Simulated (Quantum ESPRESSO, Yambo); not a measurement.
An input for Yambo 5.3.0 (Ti2CO2 (MXene monolayer)):

```
HF_and_locXC
gw0
dyson
ppa
em1d
rim_cut
rim_w
RandQpts= 3000000
RandGvec= 100 RL
CUTGeo= "slab z"
RandGvecW= 9 RL
EXXRLvcs= 76 Ry
VXCRLvcs= 304 Ry
Chimod= "HARTREE"
% BndsRnXp
 1 | 108 |
%
NGsBlkXp= 8 Ry
% LongDrXp
 1 | 1 | 0 |
%
% GbndRnge
 1 | 108 |
%
DysSolver= "n"
ExtendOut
PPAPntXp= 27.21138 eV
% QPkrange
 1 | 1 | 19 | 22 |
 5 | 5 | 19 | 22 |
%
UseNLCC
```

```sh
OMP_NUM_THREADS=1 mpirun -n 8 yambo -F gw6.in -J gw6,gw2_W -C gw6 > gw6.log
```

The stored states that it reads are on a 9×9×1 mesh. The cell holds 5 atoms: 1 C, 2 Ti and 2 O. Cell: a = 3.029 Å, b = 3.029 Å, c = 18.000 Å, α = 90.0°, β = 90.0°, γ = 120.0°. Vacuum lies along c.

Question: How long will it take on 8 MPI ranks of Intel Xeon at 2.60GHz (Ice Lake), shared host, and how much memory?

It took 96 s; on shared hardware allow 48 s to 3.2 min. Peak host memory was 7 GiB.

The screening grows as filled bands × empty bands × pairs of k points, times the square of the screening basis for the matrix.

[Paths, hosts, dates, memory and timing lines, banners, echoed tables and standing remarks are left out of the program output.]

[Logs are printed without paths, hosts, clocks, repeated set-up lines and the standing remarks that a program may print on its own settings, such as how far it seeks lower states.]

[Runs of the session that timed out or met a known fault of the program may be left out.]

[Hosts, paths, dates, database ids (printed as entryN), source tags and the programs' standing remarks are cut or masked in the printed files.]

[This study's Quantum ESPRESSO runs used version 7.5.]
